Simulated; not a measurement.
# Surface bands of Ir(100), 15 layers

Wanted: the surface levels of Ir(100), 15 layers, and its levels against the vacuum.

Calculated with an electronic-structure code; plane-wave DFT, PBE, built-in PAW, in the first sound run; inputs show where later runs differ.

## (1) Starting point

The cell holds 15 atoms: 15 Ir. Its edges and angles: a = 2.715 Å, b = 2.715 Å, c = 44.880 Å, α = 90.0°, β = 90.0°, γ = 90.0°. Vacuum lies along c.

## (2) Relaxation

The structure is relaxed first, because levels and dipoles at a surface follow the positions of the outer atoms.

Input file input.yaml:

```yaml
crystal:
  lattice:
    - [2.7152900398, 0.0, 0.0]
    - [0.0, 2.7152900398, 0.0]
    - [0.0, 0.0, 44.88]
  atoms:
    - { symbol: Ir, position: [0.0, 0.0, 0.2005347594] }
    - { symbol: Ir, position: [0.5, 0.5, 0.243315508] }
    - { symbol: Ir, position: [0.0, 0.0, 0.2860962567] }
    - { symbol: Ir, position: [0.5, 0.5, 0.3288770053] }
    - { symbol: Ir, position: [0.0, 0.0, 0.371657754] }
    - { symbol: Ir, position: [0.5, 0.5, 0.4144385027] }
    - { symbol: Ir, position: [0.0, 0.0, 0.4572192513] }
    - { symbol: Ir, position: [0.5, 0.5, 0.5] }
    - { symbol: Ir, position: [0.0, 0.0, 0.5427807487] }
    - { symbol: Ir, position: [0.5, 0.5, 0.5855614973] }
    - { symbol: Ir, position: [0.0, 0.0, 0.628342246] }
    - { symbol: Ir, position: [0.5, 0.5, 0.6711229947] }
    - { symbol: Ir, position: [0.0, 0.0, 0.7139037433] }
    - { symbol: Ir, position: [0.5, 0.5, 0.756684492] }
    - { symbol: Ir, position: [0.0, 0.0, 0.7994652406] }
kpoints:
  mp_grid: { grid: [14, 14, 1] }
hamiltonian:
  xc: pbe
scf:
  occupations: { method: fermi_dirac, width: 0.1 }
  convergence: { dr2_threshold: 1.0e-08 }
efield:
  axis: 3
  dipole_correction: true
  ramp_position: 0.97
  ramp_width: 0.06
relax:
  f_tol: 0.01
  max_steps: 60
  constraints: [{ sites: [3, 4, 5, 6, 7, 8, 9, 10, 11] }]
output:
  write_potential: true
  write_density: true
  volumetric_format: npy
```

Started as:

```console
> dft run input.yaml --threads 8 --pin off --max-ram 12288MiB --backend cpu --events-out ev --progress --plain --runs-dir out
```

Numbers of over 12 decimals in the logs are rounded to 6 here.

Output:

```text
Engine: dft, x86_64-unknown-linux-gnu
Pseudopotentials: kind: paw
Pseudopotential: Ir, paw, valence charge 17, recommended cutoff 420 eV (normal), Ir.paw
Functional definition: PBE
  parameter kappa = 0.804
  parameter beta = 0.066725
  exchange = pbe_x(kappa = kappa, mu = beta*pi^2/3)
  correlation = pbe_c(beta = beta)
Crystal: 15 atoms, lattice volume = 330.891 Å³
Basis set: ecut = 420 eV, 6601 PW (Γ), exchange–correlation on 40×40×600 points (8 copies of the dense FFT grid, shifted against one another)
Bands: 153, of which v1, the nominal top of the filled ones, is band 128 counted from 1 (127 counted from 0)
Symmetry: 8 space group operations
k-points: 36 of 196
Non-local potential: Ir, projectors of the file, l = 0: 3, l = 1: 2, l = 2: 2, l = 3: 1
PAW form: soft (Blöchl's): semilocal exchange-correlation on the pseudo side does not see the compensation charge
PAW one-centre angular grid: Ir, 590 points (default); XC on 64 Gauss nodes
Initial density: superposition of atomic densities (neutral atoms: chi_scale 0, normalization atom), corrected by the library's trained network
Initial wavefunctions: pseudopotential atomic-orbital guess
Functional: x = pbe(κ = 0.804, μ = 0.219515), c = pbe(β = 0.066725)
SCF iter   1: F=—  HF=-179027.230334 eV  |F-HF|=—  |Δ(HF+E_count)|=         —  Δρ=1.42e-2  dr2=4.17e1  ethr=1.77e-3  p=0.000 e·Å  D=5.24e-13 V/Å  ΔV_dip=-0.00 eV  dr2_dipole=3.83e-6  V_vac-E_F(+/−)=4.93/4.93 eV  ⟨swp⟩=6.8  Hψ=21329  notcnv=0  defer=66
efield: sawtooth ramp at fractional position 0.9700 (set: `efield.ramp_position`, or a place that a band, a saddle search or an elastic batch's reference lends), width 0.0600; the density the first Hamiltonian is built on has a dipole p = 0.000 e·Å; the dipole correction subtracts the counter field D = 5.24e-13 V/Å, which shifts the + side's vacuum level by -0.00 eV against the − side's; the planar-averaged density in the ramp window peaks in size at 1.1e-5 e/Å³
preconditioner: auto → LDOS  [metal: Δε(μ)=0.005 eV  Ē_g=6.601 eV  σ=0.100 eV  W_gap=0.01  n_scr=104 (ndim 8)  ℏωp=23.7 eV  f_vac=0.332  D(μ)=15.44/eV (n_scr^D=140)  β→1.0]
SCF iter   2: F=—  HF=-179027.057458 eV  |F-HF|=—  |Δ(HF+E_count)|=   1.73e-1  Δρ=2.87e-3  dr2=1.60e-1  ethr=1.77e-3  p=-0.000 e·Å  D=-4.17e-6 V/Å  ΔV_dip=0.00 eV  dr2_dipole=7.31e-7  V_vac-E_F(+/−)=5.55/5.55 eV  ⟨swp⟩=1.8  Hψ=6406  notcnv=0  defer=121
SCF iter   3: F=—  HF=-179027.055910 eV  |F-HF|=—  |Δ(HF+E_count)|=   1.55e-3  Δρ=1.98e-3  dr2=3.32e-2  ethr=6.27e-5  p=0.000 e·Å  D=3.61e-6 V/Å  ΔV_dip=-0.00 eV  dr2_dipole=3.85e-8  V_vac-E_F(+/−)=5.46/5.46 eV  ⟨swp⟩=2.9  Hψ=8897  notcnv=0  defer=131
SCF iter   4: F=—  HF=-179027.050656 eV  |F-HF|=—  |Δ(HF+E_count)|=   5.25e-3  Δρ=2.94e-4  dr2=7.22e-4  ethr=1.30e-5  p=0.000 e·Å  D=6.29e-7 V/Å  ΔV_dip=-0.00 eV  dr2_dipole=4.97e-9  V_vac-E_F(+/−)=5.52/5.52 eV  ⟨swp⟩=2.2  Hψ=8102  notcnv=0  defer=131
SCF iter   5: F=—  HF=-179027.050695 eV  |F-HF|=—  |Δ(HF+E_count)|=   3.88e-5  Δρ=1.02e-4  dr2=1.64e-4  ethr=2.83e-7  p=0.000 e·Å  D=7.66e-8 V/Å  ΔV_dip=-0.00 eV  dr2_dipole=2.17e-10  V_vac-E_F(+/−)=5.53/5.53 eV  ⟨swp⟩=3.0  Hψ=10169  notcnv=0  defer=131
SCF iter   6: F=—  HF=-179027.050681 eV  |F-HF|=—  |Δ(HF+E_count)|=   1.41e-5  Δρ=3.85e-5  dr2=4.12e-5  ethr=6.44e-8  p=-0.000 e·Å  D=-1.13e-7 V/Å  ΔV_dip=0.00 eV  dr2_dipole=3.04e-10  V_vac-E_F(+/−)=5.54/5.54 eV  ⟨swp⟩=2.0  Hψ=7789  notcnv=0  defer=131
SCF iter   7: F=—  HF=-179027.050661 eV  |F-HF|=—  |Δ(HF+E_count)|=   2.02e-5  Δρ=1.28e-5  dr2=1.94e-6  ethr=1.62e-8  p=-0.000 e·Å  D=-8.87e-8 V/Å  ΔV_dip=0.00 eV  dr2_dipole=2.42e-12  V_vac-E_F(+/−)=5.54/5.54 eV  ⟨swp⟩=2.1  Hψ=7212  notcnv=0  defer=131
SCF iter   8: F=—  HF=-179027.049729 eV  |F-HF|=—  |Δ(HF+E_count)|=   9.31e-4  Δρ=4.82e-6  dr2=1.31e-7  ethr=7.62e-10  p=-0.000 e·Å  D=-2.89e-8 V/Å  ΔV_dip=0.00 eV  dr2_dipole=9.30e-11  V_vac-E_F(+/−)=5.54/5.54 eV  ⟨swp⟩=2.6  Hψ=9163  notcnv=0  defer=125
SCF iter   9: F=—  HF=-179027.049730 eV  |F-HF|=—  |Δ(HF+E_count)|=   3.56e-7  Δρ=1.66e-6  dr2=1.97e-8  ethr=3.92e-12  p=-0.000 e·Å  D=-1.15e-8 V/Å  ΔV_dip=0.00 eV  dr2_dipole=1.05e-11  V_vac-E_F(+/−)=5.54/5.54 eV  ⟨swp⟩=11.1  Hψ=42492  notcnv=0
SCF iter  10: F=-179027.049730 eV  HF=-179027.049730 eV  |F-HF|=5.82e-9  |Δ(HF+E_count)|=   5.61e-8  Δρ=5.92e-7  dr2=3.90e-9  ethr=3.92e-12  p=-0.000 e·Å  D=-1.90e-9 V/Å  ΔV_dip=0.00 eV  dr2_dipole=6.81e-13  V_vac-E_F(+/−)=5.54/5.54 eV  ⟨swp⟩=10.1  Hψ=37038  notcnv=0
SCF 1 converged in 10 iterations: F = -179027.049730 eV  dr2 = 3.90e-9
  greatest PAW one-centre occupation: 1.000 electrons in one spin orbital (limit 2), on the Ir atom at site 2 (counted from 0), in its partial waves of l = 0
relax step   1: F+E_penalty+E_count = -179027.04972980 eV  Δ(F+E_penalty+E_count) = +0.000e0 eV  max|allowed force component| = 1.016e0 eV/Å  Δτ_max = 0.0000 Å  (10 SCF iters, accepted)
Initial density: handed on by an earlier stage of this run
Initial wavefunctions: those handed on with the density
iter 1 solved again at ethr=9.43e-5 eV; its pass at ethr=3.10e-3 eV (dr2=2.40e-1 eV) is discarded
SCF iter   1: F=—  HF=-179027.023549 eV  |F-HF|=—  |Δ(HF+E_count)|=         —  Δρ=9.90e-3  dr2=2.39e-1  ethr=9.43e-5  p=-0.000 e·Å  D=-1.90e-9 V/Å  ΔV_dip=0.00 eV  dr2_dipole=6.49e-11  V_vac-E_F(+/−)=5.54/5.54 eV  ⟨swp⟩=2.2  Hψ=21500  notcnv=0  defer=131
efield: sawtooth ramp at fractional position 0.9700 (set: `efield.ramp_position`, or a place that a band, a saddle search or an elastic batch's reference lends), width 0.0600; the density the first Hamiltonian is built on has a dipole p = -0.000 e·Å; the dipole correction subtracts the counter field D = -1.90e-9 V/Å, which shifts the + side's vacuum level by +0.00 eV against the − side's; the planar-averaged density in the ramp window peaks in size at 4.4e-6 e/Å³
preconditioner: auto → LDOS  [metal: Δε(μ)=0.004 eV  Ē_g=6.641 eV  σ=0.100 eV  W_gap=0.01  n_scr=104 (ndim 8)  ℏωp=23.7 eV  f_vac=0.330  D(μ)=14.99/eV (n_scr^D=140)  β→1.0]
SCF iter   2: F=—  HF=-179027.018631 eV  |F-HF|=—  |Δ(HF+E_count)|=   4.92e-3  Δρ=2.78e-3  dr2=7.09e-2  ethr=9.39e-5  p=0.000 e·Å  D=3.79e-8 V/Å  ΔV_dip=-0.00 eV  dr2_dipole=1.06e-12  V_vac-E_F(+/−)=5.51/5.51 eV  ⟨swp⟩=2.0  Hψ=8792  notcnv=0  defer=131
SCF iter   3: F=—  HF=-179027.009664 eV  |F-HF|=—  |Δ(HF+E_count)|=   8.97e-3  Δρ=1.28e-3  dr2=1.47e-2  ethr=2.78e-5  p=0.000 e·Å  D=9.23e-8 V/Å  ΔV_dip=-0.00 eV  dr2_dipole=1.49e-12  V_vac-E_F(+/−)=5.57/5.57 eV  ⟨swp⟩=2.9  Hψ=9951  notcnv=0  defer=131
[...]
SCF iter   8: F=-179027.131110 eV  HF=-179027.131110 eV  |F-HF|=3.59e-8  |Δ(HF+E_count)|=   1.96e-7  Δρ=1.75e-6  dr2=8.59e-9  ethr=3.92e-12  p=0.000 e·Å  D=1.83e-9 V/Å  ΔV_dip=-0.00 eV  dr2_dipole=5.01e-11  V_vac-E_F(+/−)=5.55/5.55 eV  ⟨swp⟩=9.2  Hψ=44309  notcnv=0
SCF 3 converged in 8 iterations: F = -179027.131110 eV  dr2 = 8.59e-9
relax step   3: F+E_penalty+E_count = -179027.13111008 eV  Δ(F+E_penalty+E_count) = -8.138e-2 eV  max|allowed force component| = 1.057e-1 eV/Å  Δτ_max = 0.0782 Å  (8 SCF iters, accepted)
[...]
relax step   4: F+E_penalty+E_count = -179027.13202373 eV  Δ(F+E_penalty+E_count) = -9.136e-4 eV  max|allowed force component| = 3.809e-2 eV/Å  Δτ_max = 0.0108 Å  (7 SCF iters, accepted)
SCF iter   1: F=—  HF=-179027.133055 eV  |F-HF|=—  |Δ(HF+E_count)|=         —  Δρ=1.45e-4  dr2=2.51e-4  ethr=4.46e-6  p=0.000 e·Å  D=2.00e-9 V/Å  ΔV_dip=-0.00 eV  dr2_dipole=1.26e-10  V_vac-E_F(+/−)=5.55/5.55 eV  ⟨swp⟩=2.1  Hψ=8138  notcnv=0  defer=146
efield: sawtooth ramp at fractional position 0.9700 (set: `efield.ramp_position`, or a place that a band, a saddle search or an elastic batch's reference lends), width 0.0600; the density the first Hamiltonian is built on has a dipole p = 0.000 e·Å; the dipole correction subtracts the counter field D = 2.00e-9 V/Å, which shifts the + side's vacuum level by -0.00 eV against the − side's; the planar-averaged density in the ramp window peaks in size at 8.8e-7 e/Å³
preconditioner: auto → LDOS  [metal: Δε(μ)=0.012 eV  Ē_g=6.648 eV  σ=0.100 eV  W_gap=0.03  n_scr=104 (ndim 8)  ℏωp=23.7 eV  f_vac=0.331  D(μ)=15.12/eV (n_scr^D=140)  β→1.0]
SCF iter   2: F=—  HF=-179027.133057 eV  |F-HF|=—  |Δ(HF+E_count)|=   1.77e-6  Δρ=6.75e-5  dr2=3.85e-5  ethr=9.84e-8  p=0.000 e·Å  D=4.33e-9 V/Å  ΔV_dip=-0.00 eV  dr2_dipole=1.04e-12  V_vac-E_F(+/−)=5.55/5.55 eV  ⟨swp⟩=2.2  Hψ=8919  notcnv=0  defer=146
SCF iter   3: F=—  HF=-179027.133093 eV  |F-HF|=—  |Δ(HF+E_count)|=   3.69e-5  Δρ=4.12e-5  dr2=1.44e-5  ethr=1.51e-8  p=0.000 e·Å  D=4.90e-9 V/Å  ΔV_dip=-0.00 eV  dr2_dipole=3.86e-12  V_vac-E_F(+/−)=5.55/5.55 eV  ⟨swp⟩=2.9  Hψ=10450  notcnv=0  defer=146
SCF iter   4: F=—  HF=-179027.132141 eV  |F-HF|=—  |Δ(HF+E_count)|=   9.52e-4  Δρ=1.28e-5  dr2=1.24e-6  ethr=5.64e-9  p=0.000 e·Å  D=4.22e-9 V/Å  ΔV_dip=-0.00 eV  dr2_dipole=1.03e-10  V_vac-E_F(+/−)=5.55/5.55 eV  ⟨swp⟩=2.4  Hψ=8396  notcnv=0  defer=146
SCF iter   5: F=—  HF=-179027.132141 eV  |F-HF|=—  |Δ(HF+E_count)|=   1.82e-7  Δρ=2.09e-6  dr2=3.51e-8  ethr=4.87e-10  p=-0.000 e·Å  D=-3.34e-9 V/Å  ΔV_dip=0.00 eV  dr2_dipole=2.89e-11  V_vac-E_F(+/−)=5.55/5.55 eV  ⟨swp⟩=2.2  Hψ=9000  notcnv=0  defer=146
SCF iter   6: F=-179027.132141 eV  HF=-179027.132141 eV  |F-HF|=1.12e-8  |Δ(HF+E_count)|=   1.49e-8  Δρ=7.50e-7  dr2=4.47e-9  ethr=3.92e-12  p=0.000 e·Å  D=2.15e-9 V/Å  ΔV_dip=-0.00 eV  dr2_dipole=2.03e-12  V_vac-E_F(+/−)=5.55/5.55 eV  ⟨swp⟩=11.0  Hψ=40474  notcnv=0
SCF 5 converged in 6 iterations: F = -179027.132141 eV  dr2 = 4.47e-9
relax step   5: F+E_penalty+E_count = -179027.13214095 eV  Δ(F+E_penalty+E_count) = -1.172e-4 eV  max|allowed force component| = 5.628e-4 eV/Å  Δτ_max = 0.0021 Å  (6 SCF iters, accepted)
NSCF: frozen V_eff on 36 k-points
the band table was solved once a step of the walk had ended and its energy, with any forces and stress, was formed, with the checks that follow a solve (23889 applications of the Hamiltonian). They found nothing against the state; the energy, forces and stress were not computed again (output.eigenvalues in the input reference)
WARN: The output density's exchange-correlation potential varies sharply where the density is thin. Do not read a vacuum level from v_tot or v_xc, or from such a field of the output density. On a cell that repeats whose density bears no net charge and no dipole along the vacuum's axis use v_es (v_loc + v_h of the components); under efield.dipole_correction with no amplitude use v_es + v_field, which holds any externa [...]
SCF converged after 6 iterations
Free energy (F): -179027.132141 eV
Harris-Foulkes:  -179027.132141 eV  (|F-HF|=1.12e-8)
Internal energy: -179026.634907 eV  (E = F + TS)
E sigma→0 (E₀):  -179026.883524 eV
Entropy (-TS):   -0.497234 eV (-33.149 meV/atom)
Fermi energy:    14.532313 eV
Dipole field:    D = -0.000001 V/Å  (p = -0.000003 e·Å, saw-weighted, corrected)
Work function:   Φ+ = 5.5472 eV   Φ− = 5.5472 eV
Levels:          The Fermi level and band energies are counted from a zero that moves with the ramp; work functions are not
--- Per-component energies (eV) ---
  E_band       = -4072.849337
  E_kinetic    = 9343.420179
  E_local      = -778522.798264  (includes V_loc(G=0)·N_el)
  E_nonlocal   = 1090.979176
  E_hartree    = 385996.595206
  E_xc         = -4017.845635
  E_vxc        = -4499.100863  (∫ρ·V_xc dr)
  E_paw        = -138351.449248  (= ΣΔE_a)
  E_vpaw       = -3478.559740  (= ΣTr[D̂ρ^β])
  E_aug_tail   = 0.000831  (compensation charges beyond the density's cutoff)
  E_efield     = 0.000000  (sawtooth field / dipole correction)
  E_vefield    = 0.000000  (∫n·V_field dr)
  E_ewald      = 345434.462848
  E_smearing   = -0.497234  (= −TS)
  E_closure    = 0.000000  (closes the sum)
  Σ components = -179027.132141   (vs F -179027.132141, Δ=0.00e0)
--- Forces (eV/Å), atoms counted from 1 ---
  atom   1  Ir    -0.00000000     0.00000000    -0.00019085
  atom   2  Ir     0.00000000     0.00000000     0.00056283
  atom   3  Ir     0.00000000     0.00000000    -0.00018484
  atom   4  Ir     0.00000000     0.00000000    -0.30265477
  atom   5  Ir    -0.00000000     0.00000000    -0.09659745
  atom   6  Ir     0.00000000     0.00000000    -0.02665562
  atom   7  Ir     0.00000000     0.00000000     0.02515545
  atom   8  Ir     0.00000000     0.00000000     0.00000006
  atom   9  Ir     0.00000000     0.00000000    -0.02515567
  atom  10  Ir    -0.00000000     0.00000000     0.02665580
  atom  11  Ir     0.00000000     0.00000000     0.09659764
  atom  12  Ir    -0.00000000     0.00000000     0.30265455
  atom  13  Ir     0.00000000     0.00000000     0.00018487
  atom  14  Ir    -0.00000000     0.00000000    -0.00056271
  atom  15  Ir    -0.00000000     0.00000000     0.00019077
  max |Σ_I F_I| component: 4.61e-8 eV/Å
--- Band table (eV; the first three rows and the last of 36) ---
  k-point 0: bands = [... 124 lower, 13.8130, 13.9930, 13.9930, 14.0060, 14.2342, 14.4623, 14.5503, 14.5503, ... 21 higher]
  k-point 1: bands = [... 124 lower, 13.6738, 13.8294, 13.8607, 14.0058, 14.1980, 14.2792, 14.3017, 14.4172, ... 21 higher]
  k-point 2: bands = [... 124 lower, 13.4314, 13.5217, 13.7110, 13.7347, 13.7507, 14.0330, 14.0916, 14.1487, ... 21 higher]
  k-point 35: bands = [... 124 lower, 16.0666, 16.0671, 16.0699, 16.0716, 16.0725, 16.1032, 16.1032, 16.1782, ... 21 higher]
--- Relaxed structure (5 steps of the walk, 4 accepted, 0 SCFs on fresh bases) ---
  F+E_penalty+E_count = -179027.13214095 eV   max|allowed force component| = 5.628e-4 eV/Å
  atoms:
    - { symbol: Ir, position: [0, 0.0, 0.200403] }
    - { symbol: Ir, position: [0.5, 0.5, 0.241566] }
    - { symbol: Ir, position: [0, 0.0, 0.285282] }
    - { symbol: Ir, position: [0.5, 0.5, 0.3288770053] }
    - { symbol: Ir, position: [0.0, 0.0, 0.371657754] }
    - { symbol: Ir, position: [0.5, 0.5, 0.4144385027] }
    - { symbol: Ir, position: [0.0, 0.0, 0.4572192513] }
    - { symbol: Ir, position: [0.5, 0.5, 0.5] }
    - { symbol: Ir, position: [0.0, 0.0, 0.542781] }
    - { symbol: Ir, position: [0.5, 0.5, 0.5855614973] }
    - { symbol: Ir, position: [0.0, 0.0, 0.628342] }
    - { symbol: Ir, position: [0.5, 0.5, 0.6711229947] }
    - { symbol: Ir, position: [0, 0.0, 0.714718] }
    - { symbol: Ir, position: [0.5, 0.5, 0.758434] }
    - { symbol: Ir, position: [0, 0.0, 0.799597] }
```

Elapsed: 2.9 min, on 8 threads of Intel Xeon at 2.70GHz, shared host; peak memory 2.9 GiB; 22 min of CPU time.

The steps of the relaxation:

```tsv
step	energy less that of the first step (eV)	largest force component (eV/Å)
1	0.0000	1.0156
2	0.0443	1.2139
3	-0.0814	0.1057
4	-0.0823	0.0381
5	-0.0824	0.0006
```

Relaxation step 2 was tried and not accepted.

The run keeps the 8 symmetry operations that it works with, so distortions that break them were not tested.

The atoms that moved most (Å):

```tsv
atom	dx	dy	dz	length
Ir14	0.000	0.000	0.079	0.079
Ir2	0.000	0.000	-0.079	0.079
Ir13	0.000	0.000	0.037	0.037
Ir3	0.000	0.000	-0.037	0.037
Ir15	0.000	0.000	0.006	0.006
Ir1	0.000	0.000	-0.006	0.006
```

The relaxed structure:

```cif
data_structure
_symmetry_space_group_name_H-M 'P 1'
_symmetry_Int_Tables_number 1
_cell_length_a 2.7153
_cell_length_b 2.7153
_cell_length_c 44.8800
_cell_angle_alpha 90.000
_cell_angle_beta 90.000
_cell_angle_gamma 90.000
_cell_volume 330.89
loop_
_atom_site_label
_atom_site_type_symbol
_atom_site_fract_x
_atom_site_fract_y
_atom_site_fract_z
_atom_site_occupancy
Ir1 Ir 0.00000 0.00000 0.20040 1
Ir2 Ir 0.50000 0.50000 0.24157 1
Ir3 Ir 0.00000 0.00000 0.28528 1
Ir4 Ir 0.50000 0.50000 0.32888 1
Ir5 Ir 0.00000 0.00000 0.37166 1
Ir6 Ir 0.50000 0.50000 0.41444 1
Ir7 Ir 0.00000 0.00000 0.45722 1
Ir8 Ir 0.50000 0.50000 0.50000 1
Ir9 Ir 0.00000 0.00000 0.54278 1
Ir10 Ir 0.50000 0.50000 0.58556 1
Ir11 Ir 0.00000 0.00000 0.62834 1
Ir12 Ir 0.50000 0.50000 0.67112 1
Ir13 Ir 0.00000 0.00000 0.71472 1
Ir14 Ir 0.50000 0.50000 0.75843 1
Ir15 Ir 0.00000 0.00000 0.79960 1
```

Numbers from this step:

```yaml
energy_at_zero_smearing: -179026.8835 eV
work_function_upper_face: 5.547 eV
```

The relaxation took 5 steps and lowered the energy by 0.082 eV; the largest force on the free atoms ends at 5.6e-4 eV/Å.

The work function of the upper face is 5.55 eV.

[end of part 1 of 3]

[Logs are printed without paths, hosts, clocks, repeated set-up lines and the standing remarks that a program may print on its own settings, such as how far it seeks lower states.]

[Hosts, paths, dates, database ids (printed as entryN), source tags and the programs' standing remarks are cut or masked in the printed files.]

[Maps of the electrostatic potential energy from the program leave out the sawtooth potential of an applied field or a dipole correction, so their vacuum need not be flat; planar profiles and work functions include it.]
